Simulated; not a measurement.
# B on Pt(100): change of the work function, part 5 of 5

Wanted: Δφ(θ) for B/Pt(100), starting from the hollow site.

Plane-wave DFT, PBE, built-in PAW (the session's first sound run).

So far, work function, upper face (eV): step 2 (the clean slab, PBE) 5.65; step 7 (the 0.25 ML cell at another level of theory, cutoff 750 eV, functional PBE, PBE JTH) 5.78; step 8 (the 0.25 ML cell at another level of theory, cutoff 1142.88 eV, functional PBE, PBE norm-conserving) 5.76; step 9 (the 0.25 ML cell at another level of theory, cutoff 500 eV, functional r2SCAN) 5.86; step 11 (the same run with other settings, PBE) 3.95.

### Step 12. Varying the input: hamiltonian.xc = "rpbe"

Level of this step: plane-wave DFT, PBE, built-in PAW, but for the change named below.

System of this step: Pt(100). The cell holds 4 atoms: 4 Pt. Cell: a = 2.772 Å, b = 2.772 Å, c = 23.880 Å, α = 90.0°, β = 90.0°, γ = 90.0°. Vacuum lies along c.

Another changed input: it repeats the earlier run at 0 ML with hamiltonian.xc from pbe to rpbe.

The input, input.yaml:

```yaml
crystal:
  lattice:
    - [2.7718585823, 0.0, 0.0]
    - [0.0, 2.7718585823, 0.0]
    - [0.0, 0.0, 23.88]
  atoms:
    - { symbol: Pt, position: [0.5, 0.5, 0.3768844221] }
    - { symbol: Pt, position: [0.0, 0.0, 0.458961474] }
    - { symbol: Pt, position: [0.5, 0.5, 0.541038526] }
    - { symbol: Pt, position: [0.0, 0.0, 0.6231155779] }
kpoints:
  mp_grid: { grid: [11, 11, 1] }
hamiltonian:
  xc: rpbe
scf:
  occupations: { method: fermi_dirac, width: 0.1 }
  convergence: { dr2_threshold: 1.0e-08 }
efield:
  axis: 3
  dipole_correction: true
  ramp_position: 0.97
  ramp_width: 0.06
relax:
  f_tol: 0.02
  max_steps: 60
  constraints: [{ sites: [0, 1] }]
output:
  write_potential: true
  write_density: true
  volumetric_format: npy
```

Command:

```console
> dft run input.yaml --threads 4 --pin off --max-ram 12288MiB --backend cpu --events-out ev --progress --plain --runs-dir out
```

Numbers of over 12 decimals in the logs are rounded to 6 here.

The program printed:

```text
[...]
Crystal: 4 atoms, lattice volume = 183.475 Å³
Basis set: ecut = 420 eV, 3659 PW (Γ), exchange–correlation on 40×40×320 points (8 copies of the dense FFT grid, shifted against one another)
Bands: 44, of which v1, the nominal top of the filled ones, is band 36 counted from 1 (35 counted from 0)
Symmetry: 8 space group operations
k-points: 21 of 121
[...]
SCF iter   1: F=—  HF=-50145.731538 eV  |F-HF|=—  |Δ(HF+E_count)|=         —  Δρ=7.58e-3  dr2=4.80e-1  ethr=1.77e-3  p=0.000 e·Å  D=1.04e-13 V/Å  ΔV_dip=-0.00 eV  dr2_dipole=1.94e-7  V_vac-E_F(+/−)=5.15/5.15 eV  ⟨swp⟩=8.0  Hψ=4172  notcnv=0  defer=5
[...]
SCF iter   9: F=-50145.711404 eV  HF=-50145.711404 eV  |F-HF|=2.81e-8  |Δ(HF+E_count)|=   1.45e-7  Δρ=1.17e-6  dr2=2.36e-9  ethr=1.39e-11  p=-0.000 e·Å  D=-7.47e-9 V/Å  ΔV_dip=0.00 eV  dr2_dipole=1.05e-13  V_vac-E_F(+/−)=5.47/5.47 eV  ⟨swp⟩=10.8  Hψ=6713  notcnv=0
SCF 1 converged in 9 iterations: F = -50145.711404 eV  dr2 = 2.36e-9
[...]
relax step   1: F+E_penalty+E_count = -50145.71140373 eV  Δ(F+E_penalty+E_count) = +0.000e0 eV  max|allowed force component| = 2.794e-1 eV/Å  Δτ_max = 0.0000 Å  (9 SCF iters, accepted)
[...]
SCF iter  12: F=-50145.721092 eV  HF=-50145.721092 eV  |F-HF|=5.89e-9  |Δ(HF+E_count)|=   2.62e-9  Δρ=7.39e-7  dr2=2.87e-9  ethr=1.39e-11  p=-0.001 e·Å  D=-6.56e-4 V/Å  ΔV_dip=0.02 eV  dr2_dipole=1.71e-10  V_vac-E_F(+/−)=5.52/5.50 eV  ⟨swp⟩=9.1  Hψ=6006  notcnv=0
SCF 2 converged in 12 iterations: F = -50145.721092 eV  dr2 = 2.87e-9
[...]
relax step   2: F+E_penalty+E_count = -50145.72109232 eV  Δ(F+E_penalty+E_count) = -9.689e-3 eV  max|allowed force component| = 2.053e-1 eV/Å  Δτ_max = 0.1950 Å  (12 SCF iters, accepted)
SCF iter   1: F=—  HF=-50145.743360 eV  |F-HF|=—  |Δ(HF+E_count)|=         —  Δρ=5.86e-3  dr2=2.66e-1  ethr=1.52e-3  p=-0.001 e·Å  D=-6.56e-4 V/Å  ΔV_dip=0.02 eV  dr2_dipole=8.06e-2  V_vac-E_F(+/−)=5.48/5.46 eV  ⟨swp⟩=4.2  Hψ=2243  notcnv=0  defer=17
[...]
SCF iter  10: F=-50145.733584 eV  HF=-50145.733584 eV  |F-HF|=1.72e-9  |Δ(HF+E_count)|=   3.38e-8  Δρ=7.21e-7  dr2=4.70e-9  ethr=1.39e-11  p=-0.000 e·Å  D=-3.41e-4 V/Å  ΔV_dip=0.01 eV  dr2_dipole=3.12e-10  V_vac-E_F(+/−)=5.50/5.49 eV  ⟨swp⟩=10.0  Hψ=6485  notcnv=0
SCF 3 converged in 10 iterations: F = -50145.733584 eV  dr2 = 4.70e-9
relax step   3: F+E_penalty+E_count = -50145.73358436 eV  Δ(F+E_penalty+E_count) = -1.249e-2 eV  max|allowed force component| = 3.023e-2 eV/Å  Δτ_max = 0.0954 Å  (10 SCF iters, accepted)
SCF iter   1: F=—  HF=-50145.733789 eV  |F-HF|=—  |Δ(HF+E_count)|=         —  Δρ=5.07e-4  dr2=7.39e-4  ethr=3.05e-5  p=-0.000 e·Å  D=-3.41e-4 V/Å  ΔV_dip=0.01 eV  dr2_dipole=1.46e-4  V_vac-E_F(+/−)=5.50/5.49 eV  ⟨swp⟩=2.1  Hψ=1799  notcnv=0  defer=18
[...]
SCF iter   8: F=-50145.733740 eV  HF=-50145.733740 eV  |F-HF|=8.45e-9  |Δ(HF+E_count)|=   1.56e-8  Δρ=6.46e-7  dr2=1.61e-9  ethr=1.39e-11  p=-0.000 e·Å  D=-3.50e-4 V/Å  ΔV_dip=0.01 eV  dr2_dipole=1.01e-10  V_vac-E_F(+/−)=5.50/5.49 eV  ⟨swp⟩=10.0  Hψ=6304  notcnv=0
SCF 4 converged in 8 iterations: F = -50145.733740 eV  dr2 = 1.61e-9
relax step   4: F+E_penalty+E_count = -50145.73373998 eV  Δ(F+E_penalty+E_count) = -1.556e-4 eV  max|allowed force component| = 4.095e-3 eV/Å  Δτ_max = 0.0078 Å  (8 SCF iters, accepted)
[...]
SCF converged after 8 iterations
Free energy (F): -50145.733740 eV
[...]
Internal energy: -50145.504153 eV  (E = F + TS)
E sigma→0 (E₀):  -50145.618946 eV
Entropy (-TS):   -0.229587 eV (-57.397 meV/atom)
Fermi energy:    3.983002 eV
Dipole field:    D = -0.000364 V/Å  (p = -0.000369 e·Å, saw-weighted, corrected)
Work function:   Φ+ = 5.4971 eV   Φ− = 5.4884 eV
[...]
--- Forces (eV/Å), atoms counted from 1 ---
  atom   1  Pt    -0.00000000     0.00000000    -0.24615398
  atom   2  Pt     0.00000000     0.00000000     0.24608661
  atom   3  Pt     0.00000000     0.00000000    -0.00403343
  atom   4  Pt     0.00000000     0.00000000     0.00409480
  max |Σ_I F_I| component: 5.99e-6 eV/Å
--- Band table (eV; the first three rows and the last of 21) ---
  k-point 0: bands = [... 32 lower, 3.2984, 3.3644, 3.3644, 3.9702, 4.1348, 4.2401, 4.2401, 4.2707, ... 4 higher]
  k-point 1: bands = [... 32 lower, 2.8841, 2.8884, 3.6342, 3.6753, 3.7726, 4.0068, 4.3045, 4.9224, ... 4 higher]
  k-point 2: bands = [... 32 lower, 2.6123, 2.6419, 3.4803, 3.5259, 3.6466, 3.9828, 4.2738, 5.9147, ... 4 higher]
  k-point 20: bands = [... 32 lower, 4.2661, 4.4161, 4.8231, 4.9211, 6.7690, 7.9177, 9.1521, 10.4315, ... 4 higher]
--- Relaxed structure (4 steps of the walk, 4 accepted, 0 SCFs on fresh bases) ---
  F+E_penalty+E_count = -50145.73373998 eV   max|allowed force component| = 4.095e-3 eV/Å
  atoms:
    - { symbol: Pt, position: [0.5, 0.5, 0.3768844221] }
    - { symbol: Pt, position: [0.0, 0.0, 0.458961474] }
    - { symbol: Pt, position: [0.5, 0.5, 0.543997] }
    - { symbol: Pt, position: [0, 0.0, 0.627615] }
```

The job ended after 15 s (4 threads of Arm Neoverse V2, shared host; peak memory 0.51 GiB).

The steps of the relaxation:

| step | energy less that of the first step (eV) | largest force component (eV/Å) |
| --- | --- | --- |
| 1 | 0.0000 | 0.2794 |
| 2 | -0.0097 | 0.2053 |
| 3 | -0.0222 | 0.0302 |
| 4 | -0.0223 | 0.0041 |

The run keeps the 8 symmetry operations that it works with, so distortions that break them were not tested.

The atoms that moved most (Å):

| atom | dx | dy | dz | length |
| --- | --- | --- | --- | --- |
| Pt4 | 0.000 | 0.000 | 0.107 | 0.107 |
| Pt3 | 0.000 | 0.000 | 0.071 | 0.071 |

The relaxed structure:

```
Pt
1.0
     2.77186    0.00000    0.00000
     0.00000    2.77186    0.00000
     0.00000    0.00000   23.88000
Pt
4
Cartesian
  1.3859 1.3859 9.0000
  0.0000 0.0000 10.9600
  1.3859 1.3859 12.9907
  0.0000 0.0000 14.9874
```

This step gave:

| Item | Value |
| --- | --- |
| energy at zero smearing | -50145.6189 eV |
| work function, upper face | 5.497 eV |
| dipole along the normal | -3.69e-4 e·Å |

| quantity | this run | earlier run | difference |
| --- | --- | --- | --- |
| work function, upper face (eV) | 5.497 | 5.647 | -0.15 |
| dipole along the normal (e·Å) | -3.69e-4 | -7.80e-5 | -2.9e-4 |

What moves beyond 0.01 in its unit (for the dipole 0.5 % and 5e-5 e·Å): work function, upper face (-0.15 eV) and dipole along the normal (-0.000291 e·Å).

### Step 13. Results

```
work function of the clean face                        : 5.65 eV
work function at 0.25 ML                               : 5.76 eV
work function at 0.5 ML                                : 5.44 eV
work function at 1 ML                                  : 3.95 eV
dipole per adsorbate at 0.25 ML, positive end outwards : -0.08 D
```

In words: At the lowest coverage B changes the work function of Pt(100) by under 0.15 eV, within the error of so thin a slab; the largest change, -1.69 eV, comes at higher coverage. The slab has 4 layers, at the tabulated experimental lattice constant, one starting site was run, and quantum-size effects of a slab this thin can reach one or two tenths of an eV.

[Logs are printed without paths, hosts, clocks, repeated set-up lines and the standing remarks that a program may print on its own settings, such as how far it seeks lower states.]

[Hosts, paths, dates, database ids (printed as entryN), source tags and the programs' standing remarks are cut or masked in the printed files.]

[Maps of the electrostatic potential energy from the program leave out the sawtooth potential of an applied field or a dipole correction, so their vacuum need not be flat; planar profiles and work functions include it.]
